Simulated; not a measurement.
# Binding across the interface in twisted Janus MoSSe bilayer, 38.21° (42 atoms), part 2 of 3

How much energy holds the two parts of twisted Janus MoSSe bilayer, 38.21° (42 atoms) together, how does it fall off with distance, and how much does it hang on the functional?

Kohn-Sham DFT, RPBE+D3(BJ), PAW (set soft_2), plane waves.

So far. Step 2 (Single point at the start): The r.m.s. force at the start is 0.35 eV/Å. Step 3 (Relaxation): The relaxation converged after 5 steps, 0.886 eV below its start, with a largest force component of 0.010 eV/Å.

**4. Single point at the relaxed geometry**

The electronic structure is read at the final geometry, in a run of its own.

Input file input.yaml:

```yaml
crystal:
  lattice:
    - [8.5193, 0.0, 0.0]
    - [-4.25965, 7.37793, 0.0]
    - [0.0, 0.0, 23.69]
  atoms:
    - { symbol: Mo, position: [0.1906, 0.23658, 0.37861] }
    - { symbol: S, position: [0.23641, 0.04349, 0.44211] }
    - { symbol: Se, position: [0.23747, 0.04613, 0.30841] }
    - { symbol: Mo, position: [0.3329, 0.66693, 0.37997] }
    - { symbol: S, position: [0.37681, 0.47163, 0.44256] }
    - { symbol: Se, position: [0.37907, 0.47691, 0.30896] }
    [... 30 atom lines left out ...]
    - { symbol: Mo, position: [0.76345, 0.80921, 0.62842] }
    - { symbol: S, position: [0.80761, 0.04586, 0.6918] }
    - { symbol: Se, position: [0.80613, 0.04372, 0.55807] }
    - { symbol: Mo, position: [0.90756, 0.52486, 0.6284] }
    - { symbol: S, position: [0.9541, 0.76234, 0.6918] }
    - { symbol: Se, position: [0.95624, 0.763, 0.55806] }
kpoints:
  mp_grid: { grid: [3, 3, 1] }
hamiltonian:
  xc: rpbe
  dispersion: d3bj
scf:
  occupations: { method: gaussian, width: 0.025 }
output:
  forces: true
  populations: true
  dos:
    method: { smearing: { sigma: 0.08 } }
    de: 0.1
    projected:
      site_lists:
        Mo: [Mo]
        S: [S]
        Se: [Se]
        layer_1: [0, 1, 2, 3, 4, 5, 6, 7, 8, 9, 10, 11, 12, 13, 14, 15, 16, 17, 18, 19, 20]
        layer_2: [21, 22, 23, 24, 25, 26, 27, 28, 29, 30, 31, 32, 33, 34, 35, 36, 37, 38, 39, 40, 41]
  eigenvalues: true
  write_density: true
  write_potential: true
  volumetric_format: npy
  elf: true
```

Launch:

```console
> dft run input.yaml --threads 8 --pin off --max-ram 15872MiB --backend cpu --events-out ev --progress --plain --runs-dir out
```

Numbers of over 12 decimals in the logs are rounded to 6 here.

Log:

```text
[...]
Crystal: 42 atoms, lattice volume = 1489.030 Å³
Basis set: ecut = 420 eV, 29173 PW (Γ), exchange–correlation on 120×120×320 points (8 copies of the dense FFT grid, shifted against one another)
Bands: 303, of which v1, the nominal top of the filled ones, is band 252 counted from 1 (251 counted from 0)
Symmetry: 1 space group operations
[...]
k-points: 5 of 9 (time reversal used)
[...]
SCF iter   1: F=—  HF=-158927.604374 eV  |F-HF|=—  |Δ(HF+E_count)|=         —  Δρ=4.53e-3  dr2=8.05e-1  ethr=1.77e-3  ⟨swp⟩=7.4  Hψ=6168  notcnv=0  defer=40
[...]
SCF iter  13: F=-158927.629545 eV  HF=-158927.629545 eV  |F-HF|=2.57e-8  |Δ(HF+E_count)|=   8.21e-8  Δρ=1.64e-6  dr2=9.31e-8  ethr=1.98e-11  ⟨swp⟩=19.0  Hψ=12723  notcnv=0
SCF 1 converged in 13 iterations: F = -158927.629545 eV  dr2 = 9.31e-8
[...]
SCF converged after 13 iterations
Free energy (F): -158927.629545 eV
[...]
Internal energy: -158927.629545 eV  (E = F + TS)
E sigma→0 (E₀):  -158927.629545 eV
Fermi energy:    4.541284 eV
[...]
--- Forces (eV/Å), atoms counted from 1 ---
  atom   1  Mo     0.00128994    -0.00180352     0.00091087
  atom   2  S      0.00155035     0.00098731     0.00082371
  atom   3  Se    -0.00048025     0.00019447     0.00069949
  atom   4  Mo     0.00035649    -0.00011225    -0.00183469
  atom   5  S      0.00840842    -0.00518147    -0.00136190
  atom   6  Se     0.00074649    -0.00133435     0.00028104
  atom   7  Mo     0.00066073    -0.00048042     0.00236593
  atom   8  S      0.00053374     0.01018701    -0.00303418
  atom   9  Se     0.00084918     0.00115203     0.00040230
  atom  10  Mo    -0.00024182    -0.00014543     0.00251681
  atom  11  S     -0.00027098    -0.00000687     0.01225435
  atom  12  Se     0.00054670     0.00048485     0.00066864
  atom  13  Mo     0.00107182     0.00169298     0.00053169
  atom  14  S     -0.00108794    -0.00151677    -0.00040428
[...]
atom  41  S      0.00113683     0.00021712    -0.00459686
  atom  42  Se     0.00028960    -0.00003509    -0.00158462
  max |Σ_I F_I| component: 1.99e-4 eV/Å
--- Band table (eV; the first three rows and the last of 5) ---
[...]
--- Löwdin populations: 42 sites ---
  site symbol       q [e]
     0     Mo     13.7505
     1      S      6.0678
     2     Se     16.0090
[...]
41     Se     16.0010
  spilling = 0.005280 (of n_electrons = 504.000000)
```

Run time: 2.6 min. Hardware: 8 threads of Arm Neoverse N1, shared host; peak memory 8.7 GiB.

The run gave:

- free energy: -158927.6295 eV
- free energy per atom: -3783.9912 eV/atom
- SCF cycles: 13
- r.m.s. force component: 0.00268 eV/Å
- longest force: 0.01226 eV/Å
- Fermi energy: 4.541 eV
- gap (highest filled to lowest empty level): 0.4203 eV
- spilling of the projection: 0.00528

Löwdin charges by element (they lack the spilled electrons, 0.063 e an atom on average):

```csv
element,coordination,atoms,mean charge (e),spread,least,most
Mo,all,14,0.254,0.0034,0.249,0.259
S,all,14,-0.0621,0.0081,-0.0696,-0.0385
Se,all,14,-0.002,0.0075,-0.0144,0.0191
```

By region:

```csv
region,atoms,mean length of the force (eV/Å)
layer 1,21,0.003
layer 2,21,0.004
```

States in the cell by windows of 0.5 eV, zero at the Fermi level; the larger projections on atomic orbitals stand beside the total:

```csv
from (eV),to (eV),total,layer 1,layer 2,Mo d,S p,Se p
-10,-7.5,0.0,0.0,0.0,0.0,0.0,0.0
-7.5,-7,4.0,3.5,0.5,0.9,1.3,1.4
-7,-6.5,13.9,10.2,3.6,4.0,4.3,4.8
-6.5,-6,13.3,5.8,7.3,3.8,3.6,4.9
-6,-5.5,16.1,7.3,8.7,4.7,5.7,4.6
-5.5,-5,12.5,8.1,4.3,3.3,4.4,3.4
-5,-4.5,19.3,9.8,9.2,6.1,6.0,5.5
-4.5,-4,20.0,9.7,10.1,6.7,7.2,5.0
-4,-3.5,15.5,5.2,10.1,5.7,5.4,3.8
-3.5,-3,18.2,11.4,6.5,6.1,5.3,5.9
-3,-2.5,17.9,8.3,9.3,5.6,4.5,7.0
-2.5,-2,16.5,7.6,8.6,6.1,3.9,5.6
-2,-1.5,13.8,7.2,6.4,7.1,3.2,2.8
-1.5,-1,12.9,2.0,10.6,7.0,3.4,1.8
-1,-0.5,1.9,0.6,1.3,1.1,0.4,0.3
-0.5,0,0.2,0.1,0.1,0.1,0.1,0.0
0,0.5,1.2,1.1,0.1,0.8,0.1,0.2
0.5,1,14.6,12.3,1.9,9.7,1.5,2.6
1,1.5,25.7,13.9,11.0,16.2,3.3,4.4
1.5,2,23.1,8.5,13.6,12.6,4.8,4.0
```

The curve was stored every 0.100 eV, coarse against its broadening of 0.08 eV, so these counts are rough.

Between -26 and -10 eV lie 56 more states.

The stored curve holds about 252 of the 504 electrons; the rest, give or take the few that broadening carries across the Fermi level, lie in deeper levels below its range.

The levels nearest the highest filled one (over half full), pooled over k-points and spins:

```csv
level less the highest filled one (eV),occupation
-0.853,2
-0.630,2
-0.421,2
-0.421,2
-0.421,2
0,2
0.420,0
0.752,0
0.752,0
0.752,0
0.789,0
0.804,0
```

Planar average of the electrostatic potential energy along the normal, with the Fermi level as zero, after a running mean with a triangular window 4 Å wide at its base:

```csv
height (Å),potential energy (eV)
0.0,4.49
0.7,4.42
1.3,4.36
2.1,4.28
2.7,4.22
3.4,4.14
4.0,4.05
4.7,3.69
5.3,2.70
6.1,0.33
6.7,-2.39
7.4,-6.43
8.1,-10.02
8.7,-11.94
9.5,-11.58
10.1,-9.25
10.8,-5.18
11.4,-2.59
12.1,-1.94
12.7,-3.38
13.5,-6.91
14.1,-9.61
14.8,-11.64
15.4,-10.96
16.1,-7.73
16.9,-2.95
17.5,0.58
18.2,3.47
18.8,4.60
19.5,4.87
20.1,4.85
20.9,4.78
21.5,4.72
22.2,4.64
22.8,4.58
23.5,4.51
```

Electrostatic potential energy in the ca plane at fractional y = 0.043, with atoms of S and Se within 0.2 Å of it. With pseudopotentials it is smooth inside the atoms' cores, unlike the true potential.

Values in eV, 12 rows by 16 columns, each cell a mean:
```
  9   9   9   9   9   8   6   3   3   3   5   7   4   1   4   4
  9   9   9   9   9   8   5   0 -14 -14   3   6  -7 -11   2  -6
  9   9   9   9   9   8   7   3 -20 -20   5   7  -8  -9   0 -11
  9   9   9   9   9   8   6   4  -1  -1   5   7   0  -7 -11  -8
  9   9   9   9   9   8   5  -1   3   3   1   6   7   2 -31 -23
  9   9   9   9   9   8   6   1 -16 -16   2   7   6   1 -24 -16
  9   9   9   9   9   8   7   3 -28 -28   4   8   3  -1   1   2
  9   9   9   9   9   8   4  -4 -14 -14  -1   6   5   3   2   3
  9   9   9   9   9   8  -6 -10  -3  -6 -29  -2   7   4 -19 -12
  9   9   9   9   9   8  -6 -10  -2  -6 -30  -3   5   1 -22 -14
  9   9   9   9   9   8   3  -4   3   3  -1   6   5   3   0   2
  9   9   9   9   9   8   7   6   5   5   7   8   7   6   6   6
```
Columns run along c (16.0 Å, from fractional 0.01 to 0.68 of the cell; values clipped at the 3rd and 97th percentile), rows up along a (8.5 Å). Atoms in or near the plane, at fractional coordinates: S at (0.44, 0.24), Se at (0.31, 0.24), Se at (0.56, 0.81).

Valence density in the ca plane at fractional y = 0.043, with atoms of S and Se within 0.2 Å of it. It is the smooth field of the valence electrons, not physical close to the nuclei.

Values in e/Å³, 12 rows by 16 columns, each cell a mean:
```
 0  0  0  0  0  0  0  0  0  0  0  0  0  0  0  0
 1  1  1  0  0  6  2  0  1  1  0  0  0  0  0  0
 0  2  0  0  0 13  3  0  1  1  0  0  0  0  0  0
 0  0  0  0  0  1  1  1  1  0  0  0  0  0  0  0
 0  0  0  0  0  0  1  5  1  0  0  0  0  0  0  0
 1  2  1  0  0  0  1  3  1  0  0  0  0  0  0  0
 1  5  1  0  0  0  0  0  0  0  0  0  0  0  0  0
 1  2  1  0  0  0  0  0  0  0  0  0  0  0  0  0
 3  0  1  1  0  0  0  2  0  0  0  0  0  0  0  0
 4  0  1  1  0  0  1  2  1  0  0  0  0  0  0  0
 0  0  0  0  0  0  0  0  0  0  0  0  0  0  0  0
 0  0  0  0  0  0  0  0  0  0  0  0  0  0  0  0
```
Columns run along c (16.0 Å, from fractional 0.32 to 1.00 of the cell), rows up along a (8.5 Å). Atoms in or near the plane, at fractional coordinates: S at (0.44, 0.24), S at (0.69, 0.81), Se at (0.56, 0.81).

Between filled and empty levels lie 0.420 eV (on the run's k-points); a semilocal functional tends to put such gaps too low. Mean Löwdin charges: Mo +0.25, S -0.06, Se -0.00 e (they miss 0.53 % of the electrons, so they add up to more than the cell's charge). Charges this small depend on the projection, at times even in sign. The largest share in the top eV of filled states is Mo d (56 % of the projected weight), and in the lowest eV of empty states Mo d (67 % of the projected weight). The potential slopes across the vacuum by 0.10 eV/Å: the slab bears a dipole, and with periodic images along the normal there is no flat vacuum level to read.

**5. The lower part alone**

The lower part (layer 1) is solved alone, atoms held, in the same cell.

Input file input.yaml:

```yaml
crystal:
  lattice:
    - [8.5193, 0.0, 0.0]
    - [-4.25965, 7.37793, 0.0]
    - [0.0, 0.0, 23.69]
  atoms:
    - { symbol: Mo, position: [0.1906, 0.23658, 0.37861] }
    - { symbol: S, position: [0.23641, 0.04349, 0.44211] }
    - { symbol: Se, position: [0.23747, 0.04613, 0.30841] }
    - { symbol: Mo, position: [0.3329, 0.66693, 0.37997] }
    - { symbol: S, position: [0.37681, 0.47163, 0.44256] }
    - { symbol: Se, position: [0.37907, 0.47691, 0.30896] }
    [... 9 atom lines left out ...]
    - { symbol: Mo, position: [0.90699, 0.38291, 0.3787] }
    - { symbol: S, position: [0.95632, 0.19387, 0.44211] }
    - { symbol: Se, position: [0.9537, 0.19229, 0.30841] }
    - { symbol: Mo, position: [0.04486, 0.80923, 0.37861] }
    - { symbol: S, position: [0.09368, 0.62301, 0.44256] }
    - { symbol: Se, position: [0.09671, 0.62075, 0.30896] }
kpoints:
  mp_grid: { grid: [3, 3, 1] }
hamiltonian:
  xc: rpbe
  dispersion: d3bj
scf:
  occupations: { method: gaussian, width: 0.025 }
output:
  forces: true
  eigenvalues: true
  write_density: true
  write_potential: true
  volumetric_format: npy
```

Log:

```text
[...]
Crystal: 21 atoms, lattice volume = 1489.030 Å³
Basis set: ecut = 420 eV, 29173 PW (Γ), exchange–correlation on 120×120×320 points (8 copies of the dense FFT grid, shifted against one another)
Bands: 152, of which v1, the nominal top of the filled ones, is band 126 counted from 1 (125 counted from 0)
Symmetry: 1 space group operations
[...]
k-points: 5 of 9 (time reversal used)
[...]
SCF iter   1: F=—  HF=-79462.373478 eV  |F-HF|=—  |Δ(HF+E_count)|=         —  Δρ=3.11e-3  dr2=1.92e-1  ethr=1.77e-3  ⟨swp⟩=8.0  Hψ=3177  notcnv=0  defer=4
[...]
SCF iter  10: F=—  HF=-79462.413503 eV  |F-HF|=—  |Δ(HF+E_count)|=   2.52e-9  Δρ=4.03e-6  dr2=7.07e-7  ethr=5.00e-10  ⟨swp⟩=2.0  Hψ=940  notcnv=0  defer=96
SCF iter  11: F=-79462.413503 eV  HF=-79462.413503 eV  |F-HF|=1.75e-8  |Δ(HF+E_count)|=   4.79e-8  Δρ=1.15e-6  dr2=3.74e-8  ethr=3.97e-11  ⟨swp⟩=17.4  Hψ=6141  notcnv=0
SCF 1 converged in 11 iterations: F = -79462.413503 eV  dr2 = 3.74e-8
[...]
SCF converged after 11 iterations
Free energy (F): -79462.413503 eV
[...]
Internal energy: -79462.413503 eV  (E = F + TS)
E sigma→0 (E₀):  -79462.413503 eV
Fermi energy:    -0.249628 eV
[...]
Σ components = -79462.413503   (vs F -79462.413503, Δ=0.00e0)
--- Forces (eV/Å), atoms counted from 1 ---
  atom   1  Mo    -0.03389656    -0.00336282    -0.01670455
  atom   2  S     -0.04938119     0.20823755    -0.00940006
  atom   3  Se    -0.00586980    -0.00701182    -0.00972935
  atom   4  Mo     0.00042442    -0.00014743    -0.23123357
[...]
atom  21  Se     0.00578885     0.01308147    -0.00208319
  max |Σ_I F_I| component: 1.17e-4 eV/Å
--- Band table (eV; the first three rows and the last of 5) ---
[...]
```

The job ended after 46 s (8 threads; peak memory 4.7 GiB; 6 min of CPU time).

**6. The upper part alone**

The upper part (layer 2) is solved alone in the same way.

input.yaml, the sections that differ from step 5:

```yaml
crystal:
  lattice:
    - [8.5193, 0.0, 0.0]
    - [-4.25965, 7.37793, 0.0]
    - [0.0, 0.0, 23.69]
  atoms:
    - { symbol: Mo, position: [0.61669, 0.09243, 0.6284] }
    - { symbol: S, position: [0.66646, 0.33353, 0.69137] }
    - { symbol: Se, position: [0.66647, 0.33353, 0.56048] }
    - { symbol: Mo, position: [0.47513, 0.3833, 0.6284] }
    - { symbol: S, position: [0.52312, 0.62114, 0.69129] }
    - { symbol: Se, position: [0.52885, 0.62318, 0.55754] }
    [... 9 atom lines left out ...]
    - { symbol: Mo, position: [0.76345, 0.80921, 0.62842] }
    - { symbol: S, position: [0.80761, 0.04586, 0.6918] }
    - { symbol: Se, position: [0.80613, 0.04372, 0.55807] }
    - { symbol: Mo, position: [0.90756, 0.52486, 0.6284] }
    - { symbol: S, position: [0.9541, 0.76234, 0.6918] }
    - { symbol: Se, position: [0.95624, 0.763, 0.55806] }
# kpoints, hamiltonian, scf, output: as in step 5
```

Log:

```text
Warning: at least one further symmetry operation maps every atom of the structure, as the run holds it, onto an atom to within 2.72e-5 (fractional), and is not used: no operation is sought that the atoms, as the run holds them, miss by more than 2.00e-5, twice crystal.symmetry.tolerance (1.0e-5). [...]
[...]
Crystal: 21 atoms, lattice volume = 1489.030 Å³
Basis set: ecut = 420 eV, 29173 PW (Γ), exchange–correlation on 120×120×320 points (8 copies of the dense FFT grid, shifted against one another)
Bands: 152, of which v1, the nominal top of the filled ones, is band 126 counted from 1 (125 counted from 0)
Symmetry: 1 space group operations
[...]
k-points: 5 of 9 (time reversal used)
[...]
SCF iter   1: F=—  HF=-79462.380484 eV  |F-HF|=—  |Δ(HF+E_count)|=         —  Δρ=3.12e-3  dr2=2.04e-1  ethr=1.77e-3  ⟨swp⟩=8.0  Hψ=3172  notcnv=0  defer=4
[...]
SCF iter  10: F=—  HF=-79462.419508 eV  |F-HF|=—  |Δ(HF+E_count)|=   4.71e-7  Δρ=3.47e-6  dr2=4.98e-7  ethr=3.97e-11  ⟨swp⟩=20.2  Hψ=6360  notcnv=0
SCF iter  11: F=-79462.419508 eV  HF=-79462.419508 eV  |F-HF|=1.43e-8  |Δ(HF+E_count)|=   1.80e-8  Δρ=9.20e-7  dr2=3.15e-8  ethr=3.97e-11  ⟨swp⟩=8.0  Hψ=5235  notcnv=0
SCF 1 converged in 11 iterations: F = -79462.419508 eV  dr2 = 3.15e-8
[...]
SCF converged after 11 iterations
Free energy (F): -79462.419508 eV
[...]
Internal energy: -79462.419508 eV  (E = F + TS)
E sigma→0 (E₀):  -79462.419508 eV
Fermi energy:    -0.254794 eV
[...]
Σ components = -79462.419508   (vs F -79462.419508, Δ=0.00e0)
--- Forces (eV/Å), atoms counted from 1 ---
  atom   1  Mo     0.01333549     0.03429343     0.06420322
  atom   2  S      0.00010445    -0.00003335    -0.00429370
  atom   3  Se    -0.00090345    -0.00016548    -0.61380328
  atom   4  Mo     0.02285402    -0.03062557     0.06267699
[...]
atom  21  Se    -0.18021165    -0.05948640     0.05833921
  max |Σ_I F_I| component: 9.07e-6 eV/Å
--- Band table (eV; the first three rows and the last of 5) ---
[...]
```

Wall time 55 s (8 threads); peak memory 4.7 GiB.

The program notes that the atoms just miss a symmetry operation.

The whole (-158927.630 eV) less the lower (-79462.414 eV) and the upper part (-79462.420 eV) leaves -2.797 eV.

**7. Upper part moved by +0.3 Å**

Moving the upper part rigidly maps the well in which it sits.

Input file input.yaml:

```yaml
crystal:
  lattice:
    - [8.5193, 0.0, 0.0]
    - [-4.25965, 7.37793, 0.0]
    - [0.0, 0.0, 23.69]
  atoms:
    - { symbol: Mo, position: [0.1906, 0.23658, 0.37861] }
    - { symbol: S, position: [0.23641, 0.04349, 0.44211] }
    - { symbol: Se, position: [0.23747, 0.04613, 0.30841] }
    - { symbol: Mo, position: [0.3329, 0.66693, 0.37997] }
    - { symbol: S, position: [0.37681, 0.47163, 0.44256] }
    - { symbol: Se, position: [0.37907, 0.47691, 0.30896] }
    [... 30 atom lines left out ...]
    - { symbol: Mo, position: [0.76345, 0.80921, 0.64108] }
    - { symbol: S, position: [0.80761, 0.04586, 0.70446] }
    - { symbol: Se, position: [0.80613, 0.04372, 0.57073] }
    - { symbol: Mo, position: [0.90756, 0.52486, 0.64106] }
    - { symbol: S, position: [0.9541, 0.76234, 0.70446] }
    - { symbol: Se, position: [0.95624, 0.763, 0.57072] }
kpoints:
  mp_grid: { grid: [3, 3, 1] }
hamiltonian:
  xc: rpbe
  dispersion: d3bj
scf:
  occupations: { method: gaussian, width: 0.025 }
output:
  forces: true
  eigenvalues: true
```

Log:

```text
[...]
Crystal: 42 atoms, lattice volume = 1489.030 Å³
Basis set: ecut = 420 eV, 29173 PW (Γ), exchange–correlation on 120×120×320 points (8 copies of the dense FFT grid, shifted against one another)
Bands: 303, of which v1, the nominal top of the filled ones, is band 252 counted from 1 (251 counted from 0)
Symmetry: 1 space group operations
[...]
k-points: 5 of 9 (time reversal used)
[...]
SCF iter   1: F=—  HF=-158927.352014 eV  |F-HF|=—  |Δ(HF+E_count)|=         —  Δρ=4.47e-3  dr2=7.58e-1  ethr=1.77e-3  ⟨swp⟩=7.2  Hψ=6141  notcnv=0  defer=52
[...]
SCF iter  13: F=-158927.395318 eV  HF=-158927.395318 eV  |F-HF|=2.27e-8  |Δ(HF+E_count)|=   1.74e-7  Δρ=1.53e-6  dr2=6.01e-8  ethr=1.98e-11  ⟨swp⟩=12.4  Hψ=6437  notcnv=0
SCF 1 converged in 13 iterations: F = -158927.395318 eV  dr2 = 6.01e-8
[...]
SCF converged after 13 iterations
Free energy (F): -158927.395318 eV
[...]
Internal energy: -158927.395318 eV  (E = F + TS)
E sigma→0 (E₀):  -158927.395318 eV
Fermi energy:    4.405543 eV
[...]
--- Forces (eV/Å), atoms counted from 1 ---
  atom   1  Mo    -0.01780158    -0.00277409     0.04099976
  atom   2  S     -0.03500279     0.12331741     0.12317090
  atom   3  Se    -0.00419864    -0.00429148    -0.00040649
  atom   4  Mo     0.00039756    -0.00011562    -0.07978061
  atom   5  S      0.08586836     0.13308427     0.12167825
  atom   6  Se    -0.00829689    -0.00044298     0.00302928
  atom   7  Mo    -0.00025852    -0.00536739    -0.04276079
  atom   8  S     -0.15865500     0.00785683     0.12090655
  atom   9  Se     0.00461529    -0.00713748     0.00314822
  atom  10  Mo    -0.00395301     0.00307212    -0.04239254
  atom  11  S      0.00060360    -0.00019597     0.58568192
  atom  12  Se     0.00053521     0.00052271     0.02004938
  atom  13  Mo     0.01139382    -0.01437597     0.04107358
  atom  14  S      0.12224528    -0.03098690     0.12085015
[...]
atom  41  S     -0.00364391     0.00489166    -0.00410973
  atom  42  Se    -0.10982661    -0.02904758    -0.11850882
  max |Σ_I F_I| component: 1.42e-4 eV/Å
--- Band table (eV; the first three rows and the last of 5) ---
[...]
```

Run time: 1.7 min. Hardware: 8 threads; peak memory 8.7 GiB; 14 min of CPU time.

Upper part moved by +0.3 Å: the energy stands 0.234 eV above that of the reference.

**8. Upper part moved by -0.3 Å**

Another point of the curve.

Input and log are left out; they have the form of those shown for this kind of step.

Wall time 93 s (8 threads of Arm Neoverse N1, shared host); peak memory 8.7 GiB.

Upper part moved by -0.3 Å: the energy stands 0.474 eV above that of the reference.

**9. Upper part moved by +0.8 Å**

Another point of the curve.

Input and log are left out; they have the form of those shown for this kind of step.

Elapsed: 1.7 min, on 8 threads of Arm Neoverse N1, shared host; peak memory 8.7 GiB.

Upper part moved by +0.8 Å: the energy stands 0.913 eV above that of the reference.

**10. Upper part moved by +1.6 Å**

Another point of the curve.

Input and log are left out; they have the form of those shown for this kind of step.

It took 1.8 min on 8 threads of Arm Neoverse N1, shared host; peak memory 8.6 GiB.

Upper part moved by +1.6 Å: the energy stands 1.68 eV above that of the reference.

**11. Upper part moved by +3 Å**

Another point of the curve.

Input and log are left out; they have the form of those shown for this kind of step.

Wall time 93 s (8 threads of Arm Neoverse N1, shared host); peak memory 8.7 GiB; 12 min of CPU time.

Upper part moved by +3 Å: the energy stands 2.30 eV above that of the reference.

(Continued in part 3 of 3.)

[Logs are printed without paths, hosts, clocks, repeated set-up lines and the standing remarks that a program may print on its own settings, such as how far it seeks lower states.]

[Hosts, paths, dates, database ids (printed as entryN), source tags and the programs' standing remarks are cut or masked in the printed files.]
